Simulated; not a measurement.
# Stretching the Si chain started as a zigzag, part 2 of 2

Aim: how do moment and conductance of the Si chain started as a zigzag follow its length?

DFT PBE, plane waves, PAW; relaxation of a chain's period (the session's first sound run).

So far, conductance of the lead as this run defines it (G₀): step 4 (At a set period, period over the relaxed period 0.88 …) 3.10; step 6 (period over the relaxed period 0.92, k-mesh 1×1×23) 2.00; step 8 (period over the relaxed period 0.96, k-mesh 1×1×22) 2.00; step 10 (period over the relaxed period 1, k-mesh 1×1×22) 2.00; step 12 (period over the relaxed period 1.04, k-mesh 1×1×21) 2.00.

In doubt: warnings of the run leave room for a lower electronic state (steps 3, 17), so energies may not be the lowest and differences between runs may mislead.

### 14. The chain at a fixed length, period over the relaxed period 1.08, k-mesh 1×1×20

This step: DFT PBE, plane waves, PAW; channels and complex bands of a perfect chain.

The period is set to 1.08 times the relaxed one: the two rows can move towards or away from each other, so bond angles take up part of the strain.

File input.yaml:

```yaml
crystal:
  lattice:
    - [9.0, 0.0, 0.0]
    - [0.0, 7.5, 0.0]
    - [0.0, 0.0, 4.1046090223]
  atoms:
    - { symbol: Si, position: [0.4428399232, 0.5, 0.0], spin: 0.3 }
    - { symbol: Si, position: [0.5571600768, 0.5, 0.5], spin: 0.3 }
magnetization:
  spin_polarized: true
kpoints:
  mp_grid: { grid: [1, 1, 20] }
scf:
  occupations: { method: fermi_dirac, width: 0.05 }
hamiltonian:
  xc: pbe
output:
  transmission:
    e_range: [-2, 2]
    de: 0.035
    kmesh: [1, 1]
    reduced_basis: true
    leads: [[0, 0]]
  stress: true
```

Launch:

```sh
$ dft run input.yaml --threads 4 --pin off --max-ram 8192MiB --backend cpu --events-out ev --progress --plain --runs-dir out
```

Elapsed: 39 s, on 4 threads of Arm Neoverse V1, shared host; peak memory 0.56 GiB; 2.2 min of CPU time.

At the computed energy nearest the Fermi level there are 2 spin-up and 2 spin-down channels, and the thermal average gives 2.00 G₀. The change of length costs 0.152 eV a cell and leaves no moment.

Between step 4 and this run (period over the relaxed period 1.08 and k-mesh 1×1×20) the value for the conductance of the lead as this run defines it moves from 3.10 G₀ to 2.00 G₀ (-36 %).

### 15. Strain along the wire, period over the relaxed period 1.13, k-mesh 1×1×19

This step: DFT PBE, plane waves, PAW; relaxation at a fixed period.

The period is set to 1.13 times the relaxed one and the atoms relax within it: the two rows can move towards or away from each other, so bond angles take up part of the strain.

The cell differs from the one that the last finished run ended in (c 4.105 → 4.295 Å).

input.yaml, the sections that differ from step 14:

```yaml
crystal:
  lattice:
    - [9.0, 0.0, 0.0]
    - [0.0, 7.5, 0.0]
    - [0.0, 0.0, 4.2946372178]
  atoms:
    - { symbol: Si, position: [0.435532366, 0.5, 0.0], spin: 0.3 }
    - { symbol: Si, position: [0.564467634, 0.5, 0.5], spin: 0.3 }
kpoints:
  mp_grid: { grid: [1, 1, 19] }
relax:
  max_steps: 40
# magnetization, scf, hamiltonian: as in step 14
# output: removed
```

It took 4.8 s on 4 threads; peak memory 0.47 GiB.

The relaxation ends 34 meV an atom lower, with a largest force component of 0.0075 eV/Å.

### 16. At a set period, period over the relaxed period 1.13, k-mesh 1×1×19

This step: DFT PBE, plane waves, PAW; channels and complex bands of a perfect chain.

The period is set to 1.13 times the relaxed one: the two rows can move towards or away from each other, so bond angles take up part of the strain.

input.yaml, the sections that differ from step 15:

```yaml
crystal:
  lattice:
    - [9.0, 0.0, 0.0]
    - [0.0, 7.5, 0.0]
    - [0.0, 0.0, 4.2946372178]
  atoms:
    - { symbol: Si, position: [0.445541569, 0.5, 0.0], spin: 0.3 }
    - { symbol: Si, position: [0.554458431, 0.5, 0.5], spin: 0.3 }
output:
  transmission:
    e_range: [-2, 2]
    de: 0.035
    kmesh: [1, 1]
    reduced_basis: true
    leads: [[0, 0]]
  stress: true
# magnetization, kpoints, scf, hamiltonian: as in step 15
# relax: removed
```

It took 38 s on 4 threads; peak memory 0.55 GiB.

At the computed energy nearest the Fermi level there are 2 spin-up and 2 spin-down channels, and the thermal average gives 2.00 G₀. The change of length costs 0.397 eV a cell and leaves no moment.

Between step 4 and this run (period over the relaxed period 1.13 and k-mesh 1×1×19) the value for the conductance of the lead as this run defines it moves from 3.10 G₀ to 2.00 G₀ (-36 %).

### 17. At a strained period, period over the relaxed period 1.2, k-mesh 1×1×18

This step: DFT PBE, plane waves, PAW; relaxation at a fixed period.

The period is set to 1.2 times the relaxed one and the atoms relax within it: the two rows can move towards or away from each other, so bond angles take up part of the strain.

The cell differs from the one that the last finished run ended in (c 4.295 → 4.561 Å).

input.yaml, the sections that differ from step 16:

```yaml
crystal:
  lattice:
    - [9.0, 0.0, 0.0]
    - [0.0, 7.5, 0.0]
    - [0.0, 0.0, 4.5606766915]
  atoms:
    - { symbol: Si, position: [0.435532366, 0.5, 0.0], spin: 0.3 }
    - { symbol: Si, position: [0.564467634, 0.5, 0.5], spin: 0.3 }
kpoints:
  mp_grid: { grid: [1, 1, 18] }
relax:
  max_steps: 40
# magnetization, scf, hamiltonian: as in step 16
# output: removed
```

It took 12 s on 4 threads; peak memory 0.5 GiB.

The relaxation ends 54 meV an atom lower, with a largest force component of 0.0059 eV/Å.

### 18. At a set period, period over the relaxed period 1.2, k-mesh 1×1×18

This step: DFT PBE, plane waves, PAW; channels and complex bands of a perfect chain.

The period is set to 1.2 times the relaxed one: the two rows can move towards or away from each other, so bond angles take up part of the strain.

input.yaml, the sections that differ from step 17:

```yaml
crystal:
  lattice:
    - [9.0, 0.0, 0.0]
    - [0.0, 7.5, 0.0]
    - [0.0, 0.0, 4.5606766915]
  atoms:
    - { symbol: Si, position: [0.4563058879, 0.5, 0.0], spin: 0.3 }
    - { symbol: Si, position: [0.5436941121, 0.5, 0.5], spin: 0.3 }
output:
  transmission:
    e_range: [-2, 2]
    de: 0.035
    kmesh: [1, 1]
    reduced_basis: true
    leads: [[0, 0]]
  stress: true
# magnetization, kpoints, scf, hamiltonian: as in step 17
# relax: removed
```

The job ended after 39 s (4 threads; peak memory 0.63 GiB).

At the computed energy nearest the Fermi level there are 3 spin-up and 3 spin-down channels, and the thermal average gives 2.88 G₀. The change of length costs 0.826 eV a cell and leaves an absolute moment of 0.14 μB a cell.

Between step 4 and this run (period over the relaxed period 1.2 and k-mesh 1×1×18) the value for the conductance of the lead as this run defines it moves from 3.10 G₀ to 2.88 G₀ (-7 %).

### 19. At a strained period, period over the relaxed period 1.3, k-mesh 1×1×17

This step: DFT PBE, plane waves, PAW; relaxation at a fixed period.

The period is set to 1.3 times the relaxed one and the atoms relax within it: the two rows can move towards or away from each other, so bond angles take up part of the strain.

The cell differs from the one that the last finished run ended in (c 4.561 → 4.941 Å).

input.yaml, the sections that differ from step 18:

```yaml
crystal:
  lattice:
    - [9.0, 0.0, 0.0]
    - [0.0, 7.5, 0.0]
    - [0.0, 0.0, 4.9407330825]
  atoms:
    - { symbol: Si, position: [0.435532366, 0.5, 0.0], spin: 0.3 }
    - { symbol: Si, position: [0.564467634, 0.5, 0.5], spin: 0.3 }
kpoints:
  mp_grid: { grid: [1, 1, 17] }
relax:
  max_steps: 40
# magnetization, scf, hamiltonian: as in step 18
# output: removed
```

Elapsed: 18 s, on 4 threads; peak memory 0.52 GiB; 68 s of CPU time.

The relaxation ends 185 meV an atom lower, with a largest force component of 0.0036 eV/Å.

### 20. Comparing the runs

Times are for 4 threads of Arm Neoverse V1, shared host. The series side by side:

| no. | period over the relaxed period | k-mesh | free energy less the lowest (eV) | total moment (μB) | absolute moment (μB) | time | memory (GiB) |
| --- | --- | --- | --- | --- | --- | --- | --- |
| 1 | 0.88 | 1×1×24 | 0.3972 | 0 | 0 | 13 s | 0.45 |
| 2 | 0.92 | 1×1×23 | 0.1966 | 0 | 0 | 5.4 s | 0.44 |
| 3 | 0.96 | 1×1×22 | 0.04707 | 0 | 0 | 4.2 s | 0.45 |
| 4 | 1 | 1×1×22 | 0 | 0 | 0 | 2.3 s | 0.46 |
| 5 | 1.04 | 1×1×21 | 0.03850 | 0 | 0 | 4.2 s | 0.46 |
| 6 | 1.08 | 1×1×20 | 0.1555 | 0 | 0 | 5.4 s | 0.47 |
| 7 | 1.13 | 1×1×19 | 0.3960 | 0 | 0 | 4.8 s | 0.47 |
| 8 | 1.2 | 1×1×18 | 0.8253 | -0.1300 | 0.1389 | 12 s | 0.5 |
| 9 | 1.3 | 1×1×17 | 1.293 | 0 | 0 | 18 s | 0.52 |

### 21. At a set period, period over the relaxed period 1.3, k-mesh 1×1×17

This step: DFT PBE, plane waves, PAW; channels and complex bands of a perfect chain.

The period is set to 1.3 times the relaxed one: the two rows can move towards or away from each other, so bond angles take up part of the strain.

input.yaml, the sections that differ from step 19:

```yaml
crystal:
  lattice:
    - [9.0, 0.0, 0.0]
    - [0.0, 7.5, 0.0]
    - [0.0, 0.0, 4.9407330825]
  atoms:
    - { symbol: Si, position: [0.4916336681, 0.5, 0.0], spin: 0.3 }
    - { symbol: Si, position: [0.5083663319, 0.5, 0.5], spin: 0.3 }
output:
  transmission:
    e_range: [-2, 2]
    de: 0.035
    kmesh: [1, 1]
    reduced_basis: true
    leads: [[0, 0]]
  stress: true
# magnetization, kpoints, scf, hamiltonian: as in step 19
# relax: removed
```

The job ended after 30 s (4 threads; peak memory 0.54 GiB; 1.7 min of CPU time).

At the computed energy nearest the Fermi level there are 3 spin-up and 3 spin-down channels, and the thermal average gives 3.00 G₀. The change of length costs 1.296 eV a cell and leaves no moment.

For the conductance of the lead as this run defines it, step 4 gave 3.10 G₀; this run, with period over the relaxed period 1.3 and k-mesh 1×1×17, gives 3.00 G₀ (-3 %).

### 22. Side by side

Times are for 4 threads of Arm Neoverse V1, shared host. Results by setting:

| no. | period over the relaxed period | conductance of the lead as this run defines it (G₀) | absolute moment (μB) | energy at zero smearing less the lowest (eV) | time | memory (GiB) |
| --- | --- | --- | --- | --- | --- | --- |
| 1 | 0.88 | 3.104 | 0.05186 | 0.4003 | 51 s | 0.6 |
| 2 | 0.92 | 2.000 | 0 | 0.1956 | 47 s | 0.63 |
| 3 | 0.96 | 2.000 | 0 | 0.04608 | 39 s | 0.56 |
| 4 | 1 | 2.000 | 0 | 0 | 42 s | 0.67 |
| 5 | 1.04 | 2.000 | 0 | 0.03610 | 34 s | 0.51 |
| 6 | 1.08 | 2.000 | 0 | 0.1524 | 39 s | 0.56 |
| 7 | 1.13 | 2.000 | 0 | 0.3970 | 38 s | 0.55 |
| 8 | 1.2 | 2.879 | 0.1389 | 0.8263 | 39 s | 0.63 |
| 9 | 1.3 | 3.000 | 0 | 1.296 | 30 s | 0.54 |

### 23. Results

```yaml
relaxed_cell_length: 3.801 Å
conductance_at_period_x_0p88: 3.10 G₀
conductance_at_period_x_1p0: 2.00 G₀
conductance_at_period_x_1p13: 2.00 G₀
conductance_at_period_x_1p3: 3.00 G₀
absolute_moment_at_period_x_0p88: 0.0519 μB
absolute_moment_at_period_x_1p0: 0 μB
absolute_moment_at_period_x_1p3: 0 μB
```

At the relaxed period it forms two rows 1.16 Å apart, with 2.23 Å between atoms of unlike rows and 3.80 Å along a row: a zigzag. Transport is coherent and elastic here: the atoms are frozen, so scattering by vibrations plays no part. No search over magnetic orders was made; another may lie lower.

[Logs are printed without paths, hosts, clocks, repeated set-up lines and the standing remarks that a program may print on its own settings, such as how far it seeks lower states.]

[Hosts, paths, dates, database ids (printed as entryN), source tags and the programs' standing remarks are cut or masked in the printed files.]
